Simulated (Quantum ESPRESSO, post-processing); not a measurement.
# 1T-TaS2, 1 layer: parallel layout and speed, part 4 of 4

Aim: which layout of ranks, pools and threads brings 1T-TaS2, 1 layer to self-consistency fastest, and whether the result stays the same.

Quantum ESPRESSO 7.5; plane-wave DFT, PBE, GBRV ultrasoft pseudopotentials.

So far. Step 7 (Ground state: 1 rank, 1 pool, 4 threads a rank): Counted from each run's own zero (the Fermi level), the vacuum level differs from the first run's by -2 meV. Step 8 (SCF with pw.x: 2 ranks, 2 pools, 1 thread a rank): Counted from each run's own zero (the Fermi level), the vacuum level differs from the first run's by -3 meV.

## 9. SCF with pw.x: 1 rank, 1 pool, 1 thread a rank

c7.in

```
&control
  prefix = 'c7'
  outdir = './out'
  pseudo_dir = './pseudo'
  calculation = 'scf'
  tprnfor = .true.
/
&system
  ibrav = 0
  nat = 3
  ntyp = 2
  ecutwfc = 40
  ecutrho = 200
  occupations = 'smearing'
  smearing = 'fd'
  degauss = 0.004
  assume_isolated = 'esm'
  esm_bc = 'bc1'
  nspin = 2
  starting_magnetization(2) = 0.17
/
&electrons
  conv_thr = 1e-07
  mixing_beta = 0.4
  electron_maxstep = 120
  mixing_mode = 'local-TF'
/
ATOMIC_SPECIES
  S   32.0600  s_pbe_v1.4.uspp.F.UPF
  Ta  180.9479  ta_pbe_v1.uspp.F.UPF
CELL_PARAMETERS angstrom
  3.34000000000000 0.00000000000000 0.00000000000000
  -1.67000000000000 2.89252484864002 0.00000000000000
  0.00000000000000 0.00000000000000 20.48796024442176
ATOMIC_POSITIONS crystal
  S   0.666666666667 0.333333333333 -0.085122193786
  Ta  0.000000000000 0.000000000000 0.000000000000
  S   0.333333333333 0.666666666667 0.085122193786
K_POINTS automatic
  12 12 1 0 0 0
```

The run is started by

```
$ OMP_NUM_THREADS=1 pw.x -nk 1 -in c7.in > c7.out
```

What it wrote:

```text
[banner, memory and clock lines left out]
Program PWSCF v.7.5 starts
[...]
Message from routine setup:
[...]
number of electrons       =        25.00
     number of Kohn-Sham states=           17
     kinetic-energy cutoff     =      40.0000  Ry
     charge density cutoff     =     200.0000  Ry
[...]
number of k points=    19  Fermi-Dirac smearing, width (Ry)=  0.0040
[...]
Dense  grid:    63901 G-vectors     FFT dimensions: (  30,  30, 180)
[...]
negative rho (up, down):  5.342E-02 3.785E-02
     Starting wfcs are   21 randomized atomic wfcs
[...]
negative rho (up, down):  5.083E-02 4.066E-02
[...]
estimated scf accuracy    <       0.33218023 Ry
     total magnetization       =     0.53 Bohr mag/cell
     absolute magnetization    =     0.69 Bohr mag/cell
[...]
negative rho (up, down):  4.759E-02 4.444E-02
[...]
estimated scf accuracy    <       0.08492816 Ry
     total magnetization       =     0.41 Bohr mag/cell
     absolute magnetization    =     0.57 Bohr mag/cell
[...]
negative rho (up, down):  4.806E-02 4.428E-02
[...]
estimated scf accuracy    <       0.03810269 Ry
     total magnetization       =     0.27 Bohr mag/cell
     absolute magnetization    =     0.41 Bohr mag/cell
[...]
negative rho (up, down):  4.722E-02 4.727E-02
[...]
estimated scf accuracy    <       0.02145654 Ry
     total magnetization       =     0.26 Bohr mag/cell
     absolute magnetization    =     0.38 Bohr mag/cell
[...]
negative rho (up, down):  4.701E-02 4.663E-02
[...]
estimated scf accuracy    <       0.00366185 Ry
     total magnetization       =     0.11 Bohr mag/cell
     absolute magnetization    =     0.17 Bohr mag/cell
[...]
negative rho (up, down):  4.711E-02 4.671E-02
[...]
estimated scf accuracy    <       0.00542225 Ry
     total magnetization       =     0.14 Bohr mag/cell
     absolute magnetization    =     0.21 Bohr mag/cell
[...]
negative rho (up, down):  4.740E-02 4.732E-02
[...]
estimated scf accuracy    <       0.00400347 Ry
     total magnetization       =     0.14 Bohr mag/cell
     absolute magnetization    =     0.20 Bohr mag/cell
[...]
negative rho (up, down):  4.760E-02 4.760E-02
[...]
estimated scf accuracy    <       0.00334118 Ry
     total magnetization       =     0.09 Bohr mag/cell
     absolute magnetization    =     0.14 Bohr mag/cell
[...]
negative rho (up, down):  4.695E-02 4.676E-02
[...]
estimated scf accuracy    <       0.00078424 Ry
     total magnetization       =     0.05 Bohr mag/cell
     absolute magnetization    =     0.09 Bohr mag/cell
[...]
negative rho (up, down):  4.716E-02 4.710E-02
[...]
estimated scf accuracy    <       0.00103069 Ry
     total magnetization       =     0.02 Bohr mag/cell
     absolute magnetization    =     0.04 Bohr mag/cell
[...]
negative rho (up, down):  4.762E-02 4.763E-02
[...]
estimated scf accuracy    <       0.00089919 Ry
     total magnetization       =     0.04 Bohr mag/cell
     absolute magnetization    =     0.06 Bohr mag/cell
[...]
negative rho (up, down):  4.772E-02 4.777E-02
[...]
estimated scf accuracy    <       0.00015393 Ry
     total magnetization       =     0.03 Bohr mag/cell
     absolute magnetization    =     0.05 Bohr mag/cell
[...]
negative rho (up, down):  4.765E-02 4.771E-02
[...]
estimated scf accuracy    <       0.00040989 Ry
     total magnetization       =     0.02 Bohr mag/cell
     absolute magnetization    =     0.03 Bohr mag/cell
[...]
negative rho (up, down):  4.772E-02 4.772E-02
[...]
estimated scf accuracy    <       0.00028087 Ry
     total magnetization       =     0.02 Bohr mag/cell
     absolute magnetization    =     0.02 Bohr mag/cell
[...]
negative rho (up, down):  4.778E-02 4.776E-02
[...]
estimated scf accuracy    <       0.00001164 Ry
     total magnetization       =    -0.01 Bohr mag/cell
     absolute magnetization    =     0.01 Bohr mag/cell
[...]
negative rho (up, down):  4.777E-02 4.777E-02
[...]
estimated scf accuracy    <       0.00000044 Ry
     total magnetization       =     0.00 Bohr mag/cell
     absolute magnetization    =     0.01 Bohr mag/cell
[...]
negative rho (up, down):  4.774E-02 4.775E-02
[...]
estimated scf accuracy    <       0.00000319 Ry
     total magnetization       =     0.00 Bohr mag/cell
     absolute magnetization    =     0.00 Bohr mag/cell
[...]
negative rho (up, down):  4.774E-02 4.775E-02
[...]
estimated scf accuracy    <       0.00000065 Ry
     total magnetization       =     0.00 Bohr mag/cell
     absolute magnetization    =     0.00 Bohr mag/cell
[...]
negative rho (up, down):  4.774E-02 4.775E-02
[...]
estimated scf accuracy    <       0.00000051 Ry
     total magnetization       =     0.00 Bohr mag/cell
     absolute magnetization    =     0.00 Bohr mag/cell
[...]
negative rho (up, down):  4.775E-02 4.775E-02
[...]
estimated scf accuracy    <       0.00000042 Ry
     total magnetization       =     0.00 Bohr mag/cell
     absolute magnetization    =     0.00 Bohr mag/cell
[...]
negative rho (up, down):  4.775E-02 4.775E-02
[...]
the Fermi energy is    -5.3288 ev
!    total energy              =    -190.26524990 Ry
     estimated scf accuracy    <          4.4E-09 Ry
     smearing contrib. (-TS)   =      -0.00148732 Ry
     internal energy E=F+TS    =    -190.26376258 Ry
[...]
one-electron contribution =     622.23744979 Ry
     hartree contribution      =    -315.85913040 Ry
     xc contribution           =     -58.89360197 Ry
     ewald contribution        =    -437.74848000 Ry
     total magnetization       =     0.00 Bohr mag/cell
     absolute magnetization    =     0.00 Bohr mag/cell
     convergence has been achieved in  21 iterations
     negative rho (up, down):  4.775E-02 4.775E-02
[...]
Total force =     0.137701     Total SCF correction =     0.000189
[...]
```

The job ended after 2.4 min (1 MPI rank of Arm Neoverse V2, shared host; peak memory 0.52 GiB).

Read from the output:

* Fermi energy: -5.329 eV
* site moments: -1.00e-4, 6.00e-4, -1.00e-4 μB
* vacuum line at the lower end of the cell, over the Fermi level: 5.329 eV
* vacuum line at the upper end of the cell, over the Fermi level: 5.329 eV

The program's own clock; routines nest. Time by routine:

```
     routine  wall time (s)   calls
       PWSCF          141.5       1
   electrons          137.4       1
     c_bands          88.57      21
     cegterg          82.68     798
       h_psi          59.31    4891
        fftw          46.99  101220
    vloc_psi          46.17    4891
    sum_band          30.27      21
        newd          12.48      22
      calbec           8.56    5841
  add_vuspsi           6.44    4891
h_psi:calbec           6.43    4891
       s_psi           6.29    4891
     mix_rho           4.38      21
```

Counted from each run's own zero (the Fermi level), the vacuum level differs from the first run's by -2 meV.

## 10. The series side by side

All levels:

```csv
level,vacuum level over the Fermi level (eV),its change from the first (meV),energy from the first (meV an atom),SCF iterations,wall time (s),peak memory (GiB),CPU time (s)
"4 ranks, 4 pools, 1 thread a rank",5.331,0,0,17,36.99,0.79,147.6
"4 ranks, 2 pools, 1 thread a rank",5.329,-1.8,-9.07e-5,18,38.04,0.59,151.8
"4 ranks, 1 pool, 1 thread a rank",5.329,-2.2,-3.40e-4,17,34.8,0.66,138.8
"2 ranks, 2 pools, 2 threads a rank",5.332,0.8,1.81e-4,18,179.3,0.59,438.1
"2 ranks, 1 pool, 2 threads a rank",5.33,-1.2,-4.76e-4,19,56.42,0.56,159.1
"1 rank, 1 pool, 4 threads a rank",5.329,-2.1,-3.40e-4,22,779,0.52,1255
"2 ranks, 2 pools, 1 thread a rank",5.328,-2.6,-2.72e-4,19,71.92,0.61,143.7
"1 rank, 1 pool, 1 thread a rank",5.329,-2,-1.59e-4,21,142,0.52,141.9
```

## 11. By hand

Efficiency = (t₁ n₁)/(t₂ n₂) an iteration = (142.0/21 × 1) / (34.8/17 × 4) = 0.83.

## 12. What came out

```
fastest                            : 4 ranks, 1 pool, 1 thread a rank: 35 s, 17 iterations
slowest that converged             : 1 rank, 1 pool, 4 threads a rank: 13 min, 22 iterations
largest change of the vacuum level : 3 meV
```

In words: The fastest choice is 4 ranks, 1 pool, 1 thread a rank: 35 s, 17 iterations. From 1 to 4 cores the time an iteration falls from 6.8 to 2.0 s, a parallel efficiency of 83 % by this measure and of 102 % in wall time; iterations differ in number and cost. On all 4 cores the layouts span 2.0 s (4 ranks, 1 pool, 1 thread a rank) to 35 s an iteration (1 rank, 1 pool, 4 threads a rank), and 0.52 to 0.79 GiB. Some layouts with several threads a rank ran hardly faster than one core, or slower; the cause (binding, or neighbours on the host) was not examined. The vacuum level differs by up to 3 meV between layouts, the slack that the SCF threshold leaves. Iteration counts run from 17 to 22 with the layout alone. The times come from a shared host and are rough. Peak memory is sampled during the run and can miss the peak. The geometry is as built, not relaxed.

[Logs are printed without paths, hosts, clocks, repeated set-up lines and the standing remarks that a program may print on its own settings, such as how far it seeks lower states.]

[Hosts, paths, dates, database ids (printed as entryN), source tags and the programs' standing remarks are cut or masked in the printed files.]

[Maps of the electrostatic potential energy from the unnamed code leave out the sawtooth potential of an applied field or a dipole correction, so their vacuum need not be flat; planar profiles and work functions include it.]
